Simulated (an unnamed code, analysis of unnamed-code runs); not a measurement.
# monolayer As with V_As

We look for the structure, spin, formation energy and gap states of neutral V_As in monolayer As. Model: a cell of 18 host atoms with 1 As taken out.

Method: plane-wave PAW DFT, PBEsol; supercells relaxed in a periodic cell with vacuum, the primitive cell and the final single points with the Coulomb interaction cut along the normal, in the unnamed code.

The database entry behind the starting cell differs from later determinations by our own check (old inner coordinate), so it need not match the best structure at ambient conditions.

## 1. The starting structure

The cell holds 17 atoms: 17 As. Its edges and angles: a = 10.633 Å, b = 10.633 Å, c = 30.000 Å, α = 90.0°, β = 90.0°, γ = 120.0°. It derives from As (As monolayer (from R-3m)), repeated 3×3×1. Vacuum lies along c. Nearest the centre at fractional (0.444, 0.556, 0.523): As9 at 2.47 Å, As10 at 2.47 Å, As16 at 2.47 Å, As2 at 3.54 Å, As15 at 3.54 Å, As4 at 3.54 Å, As8 at 3.54 Å, As17 at 3.54 Å.

Structure file:

```xyz
17
Lattice="10.6332 0.0000 0.0000 -5.3166 9.2086 0.0000 0.0000 0.0000 30.0000" Properties=species:S:1:pos:R:3
As    0.0000    0.0000   14.3054
As    0.0000    2.0464   15.6946
As   -1.7722    3.0695   14.3054
As   -1.7722    5.1159   15.6946
As   -3.5444    6.1391   14.3054
As   -3.5444    8.1854   15.6946
As    3.5444    0.0000   14.3054
As    3.5444    2.0464   15.6946
As    1.7722    3.0695   14.3054
As    0.0000    6.1391   14.3054
As    0.0000    8.1854   15.6946
As    7.0888    0.0000   14.3054
As    7.0888    2.0464   15.6946
As    5.3166    3.0695   14.3054
As    5.3166    5.1159   15.6946
As    3.5444    6.1391   14.3054
As    3.5444    8.1854   15.6946
```

The cell's shortest repeat is 10.6 Å.

## 2. The perfect sheet

One layer is cut from the bulk crystal and relaxed, atoms and in-plane cell, with the Coulomb interaction cut along the normal so that the layer doesn't feel its images.

cell/input.yaml reads:

```yaml
crystal:
  lattice:
    - [3.761594, 0.0, 0.0]
    - [-1.880797, 3.257636, 0.0]
    - [0.0, 0.0, 25.251006]
  atoms:
    - { symbol: As, position: [0.0, 0.0, 0.4752286] }
    - { symbol: As, position: [0.3333333, 0.6666667, 0.5247714] }
  periodic: [true, true, false]
basis:
  ecutwfc: 420
  xc_grid: 2
hamiltonian:
  xc: pbesol
kpoints:
  mp_grid: { grid: [10, 10, 1] }
scf:
  occupations: { method: fermi_dirac, width: 0.02 }
  max_iter: 100
relax:
  f_tol: 0.005
  max_steps: 60
  cell: {}
output:
  forces: true
checkpoint:
  write: "../cell.run"
  compress: false
  write_wavefunctions: false
  write_every: 100000
```

On the command line:

```
> dft run input.yaml --threads 4 --pin off --max-ram 9420MiB --backend cpu --events-out ev --progress --plain --runs-dir out
```

Numbers of over 12 decimals in the logs are rounded to 6 here.

Log:

```text
[... repeated set-up lines and file paths are left out, and long positions are rounded to six places ...]
Warning: crystal.periodic: the lattice vector that does not repeat stood 0.000° off the slab's normal, 25.251 Å along it as the deck builds it. [...]
crystal.periodic: the lattice vector that does not repeat stood 0.000° off the slab's normal, 25.251 Å along it as the deck builds it. [...]
Engine: dft, aarch64-unknown-linux-gnu
Pseudopotentials: kind: paw
Pseudopotential: As, paw, valence charge 15, recommended cutoff 420 eV (normal), As.paw
Functional definition: PBEsol
  exchange = pbesol_x
  correlation = pbesol_c
Crystal: 2 atoms, lattice volume = 322.302 Å³
Basis set: ecut = 420 eV, 6315 PW (Γ), exchange–correlation on 54×54×360 points (8 copies of the dense FFT grid, shifted against one another)
Bands: 19, of which v1, the nominal top of the filled ones, is band 15 counted from 1 (14 counted from 0)
Symmetry: 12 space group operations
Space group: P-3m1 (ITA 164), of the structure as read, at distance tolerance 6.9e-5 Å
k-points: 14 of 100
Non-local potential: As, projectors of the file, l = 0: 2, l = 1: 2, l = 2: 3, l = 3: 1
PAW form: soft (Blöchl's): semilocal exchange-correlation on the pseudo side does not see the compensation charge
PAW frozen core: As, regenerated for the run's functional, and the local potential with it (the file was generated under x = pbe(κ = 0.804, μ = 0.219515), c = pbe(β = 0.066725))
PAW one-centre angular grid: As, 590 points (default); XC on 64 Gauss nodes
Initial density: superposition of atomic densities (neutral atoms: chi_scale 0, normalization atom), corrected by the library's trained network
Initial wavefunctions: pseudopotential atomic-orbital guess
Functional: x = pbesol(κ = 0.804, μ = 0.123457), c = pbesol(β = 0.046)
SCF iter   1: F=—  HF=-9625.664667 eV  |F-HF|=—  |Δ(HF+E_count)|=         —  Δρ=8.43e-4  dr2=4.26e-3  ethr=1.77e-3  ⟨swp⟩=10.8  Hψ=1750  notcnv=0
preconditioner: auto → none  [insulator: Δε(μ)=0.683 eV  Ē_g=9.350 eV  σ=0.020 eV  W_gap=1.00  n_scr=14 (ndim 8)  ℏωp=6.5 eV  f_vac=0.800  D(μ)=0.00/eV (n_scr^D=0)  ε∞_Penn≈1.5]
SCF iter   2: F=—  HF=-9625.662125 eV  |F-HF|=—  |Δ(HF+E_count)|=   2.54e-3  Δρ=4.56e-4  dr2=5.96e-4  ethr=1.42e-5  ⟨swp⟩=3.4  Hψ=768  notcnv=0
SCF iter   3: F=—  HF=-9625.662290 eV  |F-HF|=—  |Δ(HF+E_count)|=   1.65e-4  Δρ=1.67e-4  dr2=6.93e-5  ethr=1.99e-6  ⟨swp⟩=2.8  Hψ=407  notcnv=0
SCF iter   4: F=—  HF=-9625.662366 eV  |F-HF|=—  |Δ(HF+E_count)|=   7.62e-5  Δρ=2.76e-5  dr2=1.92e-6  ethr=2.31e-7  ⟨swp⟩=3.0  Hψ=464  notcnv=0
iter 5 did not close the SCF: its close was put off for the readings that it lacked (scf_convergence_deferred on its scf_iter line)
[...]
relax step   2: F+E_penalty+E_count = -9625.67542765 eV  Δ(F+E_penalty+E_count) = -1.306e-2 eV  max|allowed force component| = 1.955e0 eV/Å  Δτ_max = 0.1478 Å  P = -1.718 N/m  Ω = 291.618 Å³  energy of the carried Pulay correction = +6.557e-4 eV  fix = [c, alpha, beta]  reactions: c -0.000 N/m  (7 SCF iters, dr2 threshold 2.00e-7 eV, accepted)
[...]
relax step   5: F+E_penalty+E_count = -9625.84900639 eV  Δ(F+E_penalty+E_count) = -1.274e-3 eV  max|allowed force component| = 6.388e-3 eV/Å  Δτ_max = 0.0003 Å  P = -0.006 N/m  Ω = 286.160 Å³  energy of the carried Pulay correction = +7.793e-4 eV  fix = [c, alpha, beta]  reactions: c -0.000 N/m  (4 SCF iters, dr2 threshold 2.00e-7 eV, accepted)
[...]
relax step   7: F+E_penalty+E_count = -9625.84838042 eV  Δ(F+E_penalty+E_count) = +6.276e-4 eV  max|allowed force component| = 8.832e-4 eV/Å  Δτ_max = 0.0000 Å  P = -0.004 N/m  Ω = 286.157 Å³  fix = [c, alpha, beta]  reactions: c -0.000 N/m  stress off target by 3.70e-3 N/m on what of the cell is left free  SCF on the basis re-selected at this cell (its energy is not comparable with the rows above)  (6 SCF iters)
basis re-selected at this cell: Δ(F+E_penalty+E_count) = +6.276e-4 eV, ΔP = -0.003 N/m vs the last step (what re-selecting the basis moved, of the pressure what is left beyond the Pulay correction that the steps carried, after the strain that the cell walked [...]
SCF converged after 6 iterations
Free energy (F): -9625.848380 eV
Harris-Foulkes:  -9625.848380 eV  (|F-HF|=3.09e-11)
Internal energy: -9625.848380 eV  (E = F + TS)
E sigma→0 (E₀):  -9625.848380 eV
Fermi energy:    -4.573066 eV
--- Per-component energies (eV) ---
  E_band       = -916.799940
  E_kinetic    = 204.948902
  E_local      = -45445.632547  (includes V_loc(G=0)·N_el)
  E_nonlocal   = -1336.801300
  E_hartree    = 22677.044156
  E_xc         = -156.717585
  E_vxc        = -157.426643  (∫ρ·V_xc dr)
  E_paw        = -3584.837640  (= ΣΔE_a)
  E_vpaw       = 464.023306  (= ΣTr[D̂ρ^β])
  E_aug_tail   = 0.000014  (compensation charges beyond the density's cutoff)
  E_ewald      = 18014.214762
  E_core_change = 1.932857  (= ΣΔE_core)
  E_smearing   = -0.000000  (= −TS)
  E_closure    = 0.000000  (closes the sum)
  Σ components = -9625.848380   (vs F -9625.848380, Δ=0.00e0)
--- Forces (eV/Å), atoms counted from 1 ---
  atom   1  As    -0.00000000    -0.00000000    -0.00088321
  atom   2  As    -0.00000000     0.00000000     0.00088321
  max |Σ_I F_I| component: 1.73e-18 eV/Å
--- 2D stress c σ (N/m, compression-positive) ---
       -0.003699       0.000000      -0.000000
        0.000000      -0.003699      -0.000000
       -0.000000      -0.000000      -0.000000
  P = ½ c Tr σ = -0.0037 N/m
--- Relaxed structure (6 steps of the walk, 6 accepted, 1 SCFs on fresh bases) ---
  F+E_penalty+E_count = -9625.84838042 eV   max|allowed force component| = 8.832e-4 eV/Å   (the final SCF, on the basis selected at the relaxed cell)
  cell:  # Å, volume = 286.1574 Å³
    - [3.544400, 0, 0]
    - [-1.772200, 3.069540, 0]
    - [0, 0, 26.302011]
  atoms:
    - { symbol: As, position: [-4.3671413055984915e-17, -5.551115453998028e-17, 0.453614] }
    - { symbol: As, position: [0.333333, 0.666667, 0.506427] }
```

Wall time 7.4 s (4 threads of Arm Neoverse V1, shared host); peak memory 0.58 GiB; 27 s of CPU time.

The in-plane vectors went from 3.762 and 3.762 Å, as in the bulk, to 3.544 and 3.544 Å; the layer is 1.39 Å thick between its outer atoms.

## 3. Does the sheet stay flat and symmetric?

The defect-free supercell is relaxed from atoms displaced by 0.08 Å at random. A buckling or a charge-density wave of the sheet itself would otherwise be counted to the defect.

pristine.relax/input.yaml reads:

```yaml
crystal:
  lattice:
    - [10.6331985105, 0.0, 0.0]
    - [-5.3165992553, 9.2086200336, 0.0]
    - [0.0, 0.0, 13.0]
  atoms:
    - { symbol: As, position: [0.0, 0.0, 0.4465726991] }
    - { symbol: As, position: [0.1111111111, 0.2222222222, 0.5534273009] }
    - { symbol: As, position: [0.0, 0.3333333333, 0.4465726991] }
    - { symbol: As, position: [0.1111111111, 0.5555555556, 0.5534273009] }
[... 8 atom lines left out ...]
    - { symbol: As, position: [0.6666666667, 0.0, 0.4465726991] }
    - { symbol: As, position: [0.7777777778, 0.2222222222, 0.5534273009] }
    - { symbol: As, position: [0.6666666667, 0.3333333333, 0.4465726991] }
    - { symbol: As, position: [0.7777777778, 0.5555555556, 0.5534273009] }
    - { symbol: As, position: [0.6666666667, 0.6666666667, 0.4465726991] }
    - { symbol: As, position: [0.7777777778, 0.8888888889, 0.5534273009] }
basis:
  ecutwfc: 420
  xc_grid: 2
hamiltonian:
  xc: pbesol
kpoints:
  mp_grid: { grid: [2, 2, 1] }
scf:
  occupations: { method: fermi_dirac, width: 0.01 }
  max_iter: 100
output:
  forces: true
relax:
  f_tol: 0.015
  max_steps: 100
  random_displacement: { amplitude: 0.08, seed: 863 }
```

Log:

```text
[...]
Crystal: 18 atoms, lattice volume = 1272.922 Å³
Basis set: ecut = 420 eV, 24853 PW (Γ), exchange–correlation on 144×144×180 points (8 copies of the dense FFT grid, shifted against one another)
Bands: 162, of which v1, the nominal top of the filled ones, is band 135 counted from 1 (134 counted from 0)
Symmetry: 1 space group operations
k-points: 4
[...]
SCF iter   1: F=—  HF=-86631.915264 eV  |F-HF|=—  |Δ(HF+E_count)|=         —  Δρ=1.46e-3  dr2=3.26e-2  ethr=1.77e-3  ⟨swp⟩=6.0  Hψ=2385  notcnv=0  defer=5
[...]
SCF iter   6: F=-86631.911776 eV  HF=-86631.911773 eV  |F-HF|=2.75e-6  |Δ(HF+E_count)|=   1.51e-5  Δρ=1.69e-5  dr2=5.09e-6  ethr=2.08e-9  ⟨swp⟩=3.8  Hψ=2438  notcnv=0
SCF 1 converged in 6 iterations: F = -86631.911776 eV  dr2 = 5.09e-6
[...]
atom  16  As     0.00007288    -0.00015534     0.00024626
  atom  17  As    -0.00049685     0.00013394     0.00043013
  atom  18  As    -0.00040437     0.00006846     0.00004767
  max |Σ_I F_I| component: 2.48e-6 eV/Å
--- Relaxed structure (5 steps of the walk, 5 accepted, 0 SCFs on fresh bases) ---
  F+E_penalty+E_count = -86632.39818492 eV   max|allowed force component| = 1.068e-3 eV/Å
  atoms:
    - { symbol: As, position: [0.001508, 0.001348, 0.444999] }
    - { symbol: As, position: [0.112604, 0.223544, 0.551677] }
    - { symbol: As, position: [0.001448, 0.334643, 0.445063] }
    - { symbol: As, position: [0.112644, 0.556942, 0.551635] }
    - { symbol: As, position: [0.001491, 0.667989, 0.444970] }
    - { symbol: As, position: [0.112619, 0.890208, 0.551621] }
    - { symbol: As, position: [0.334849, 0.001317, 0.444978] }
    - { symbol: As, position: [0.445892, 0.223505, 0.551658] }
[...]
- { symbol: As, position: [0.668160, 0.334606, 0.445059] }
    - { symbol: As, position: [0.779281, 0.556898, 0.551634] }
    - { symbol: As, position: [0.668186, 0.667986, 0.444950] }
    - { symbol: As, position: [0.779294, 0.890163, 0.551652] }
[key lines of the parts left out:]
SCF converged after 5 iterations
Free energy (F): -86632.398185 eV
Fermi energy:    0.016518 eV
```

Run time: 43 s. Hardware: 4 threads; peak memory 3.5 GiB.

At a 2×2×1 Γ-centred mesh the symmetric supercell lies within 14 meV an atom of the primitive cell's dense mesh.

It returns to the energy of the symmetric cell, so the symmetric sheet is kept as the host.

## 4. Band edges against the vacuum level

With the interaction cut along the normal, the potential far from the sheet is the zero of energy, so band edges and defect states of different cells share one scale, as long as a cell has no dipole along the normal.

host/input.yaml reads:

```yaml
crystal:
  lattice:
    - [3.5443995035, 0.0, 0.0]
    - [-1.7721997518, 3.0695400112, 0.0]
    - [0.0, 0.0, 30.0]
  atoms:
    - { symbol: As, position: [0.0, 0.0, 0.4768481696] }
    - { symbol: As, position: [0.3333333333, 0.6666666667, 0.5231518304] }
  periodic: [true, true, false]
basis:
  ecutwfc: 420
  xc_grid: 2
hamiltonian:
  xc: pbesol
kpoints:
  mp_grid: { grid: [6, 6, 1] }
  band_path: { path: [VBM, CBM], npoints: 1 }
scf:
  occupations: { method: fixed }
  max_iter: 100
output:
  forces: true
  eigenvalues: true
  write_potential: true
  volumetric_format: npy
```

Log:

```text
[...]
Crystal: 2 atoms, lattice volume = 326.390 Å³
Basis set: ecut = 420 eV, 6311 PW (Γ), exchange–correlation on 48×48×432 points (8 copies of the dense FFT grid, shifted against one another)
Bands: 19, of which v1, the nominal top of the filled ones, is band 15 counted from 1 (14 counted from 0)
Symmetry: 12 space group operations
[...]
k-points: 7 of 36
[...]
SCF iter   1: F=—  HF=-9625.823123 eV  |F-HF|=—  |Δ(HF+E_count)|=         —  Δρ=9.64e-4  dr2=3.50e-3  ethr=1.77e-3  ⟨swp⟩=6.1  Hψ=628  notcnv=0  defer=10
[...]
SCF iter   6: F=-9625.821923 eV  HF=-9625.821923 eV  |F-HF|=4.31e-9  |Δ(HF+E_count)|=   6.04e-9  Δρ=6.34e-7  dr2=1.17e-9  ethr=3.30e-10  ⟨swp⟩=22.0  Hψ=1517  notcnv=0
SCF 1 converged in 6 iterations: F = -9625.821923 eV  dr2 = 1.17e-9
[...]
NSCF: frozen V_eff on 7 k-points
[...]
WARN: The output density's exchange-correlation potential varies sharply where the density is thin. Do not read a vacuum level from v_tot or v_xc, or from such a field of the output density. [...]
SCF converged after 6 iterations
Free energy (F): -9625.821923 eV
[...]
Internal energy: -9625.821923 eV  (E = F + TS)
E sigma→0 (E₀):  -9625.821923 eV
Fermi energy:    -5.283982 eV
[...]
--- Forces (eV/Å), atoms counted from 1 ---
  atom   1  As     0.00000000    -0.00000000     0.03586013
  atom   2  As    -0.00000000     0.00000000    -0.03586013
  max |Σ_I F_I| component: 1.39e-17 eV/Å
--- Band table (eV; the first three rows and the last of 7) ---
[...]
[... further k-points left out ...]
```

Elapsed: 2.7 s, on 4 threads; peak memory 0.51 GiB.

The band edges were searched for over the zone, on the density of this mesh. The valence top lies 5.28 eV and the conduction bottom 3.81 eV below the vacuum level: a gap of 1.47 eV.

(Part 1 of 3 ends here.)

[Logs are printed without paths, hosts, clocks, repeated set-up lines and the standing remarks that a program may print on its own settings, such as how far it seeks lower states.]

[Hosts, paths, dates, database ids (printed as entryN), source tags and the programs' standing remarks are cut or masked in the printed files.]

[Maps of the electrostatic potential energy from the unnamed code leave out the sawtooth potential of an applied field or a dipole correction, so their vacuum need not be flat.]
